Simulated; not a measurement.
Records of electronic-structure calculations.

### HoBeCuBi2: relaxing a made-up structure

The structure is trigonal, space group P3m1 (No. 156). Conventional cell: a = 4.342 Å, b = 4.342 Å, c = 7.181 Å, α = 90.00°, β = 90.00°, γ = 120.00°. Nearest to Bi lie 1 Be at 2.59 Å and 3 Cu at 2.59 Å and 3 Ho at 3.12 Å. Bi has 3 Be at 2.63 Å and 1 Cu at 2.71 Å and 3 Ho at 3.18 Å nearest. Ho has 6 Bi at 3.12 to 3.18 Å nearest. Cu has 4 Bi at 2.59 to 2.71 Å nearest. Nearest to Be lie 4 Bi at 2.59 to 2.63 Å. Farther neighbours are not listed.

| Item | Value |
| --- | --- |
| method | DFT, PBEsol, plane-wave PAW, default files, scalar-relativistic, ferromagnetic start, cell and ions relaxed at zero pressure |
| program | unnamed code |
| settings | cutoff 420 eV, 7×7×4 k-mesh, Fermi-Dirac occupations, smearing width 0.05 eV, collinear spin, starting moments 0 0 4 0.6 0 μB |
| cost | 1 run, 36 s in all on 4 threads of AMD EPYC 9R14 (Zen 4), shared host (the runs of this entry) |
| notes | In doubt: a part-filled 4f shell, where there is one, can sit in one of many states, so energies may not be the lowest and differences between runs may mislead; derivatives with an open 4f shell can jump between states, which bears on forces and vibrations. The run is spin-polarised, with a total moment of 3.52 μB a cell (absolute 3.54). The f shell may be open and has no Hubbard U, so its place in energy and the volume are uncertain. Spin-orbit coupling is left out, which can matter for elements this heavy. |
| space group, relaxed | P3m1 |
| conventional cell | a = 4.342, b = 4.342, c = 7.181 Å; α = 90.0°, β = 90.0°, γ = 120.0° |
| volume per atom | 23.45 Å³ (guess 23.08) |
| total moment | 3.52 μB in the cell of 5 atoms |

HoBeCuBi2 relaxes to P3m1 with a = 4.342, b = 4.342 and c = 7.181 Å. The guessed volume was 2 % too small.

[Hosts, paths, dates, database ids (printed as entryN), source tags and the programs' standing remarks are cut or masked in the printed files.]
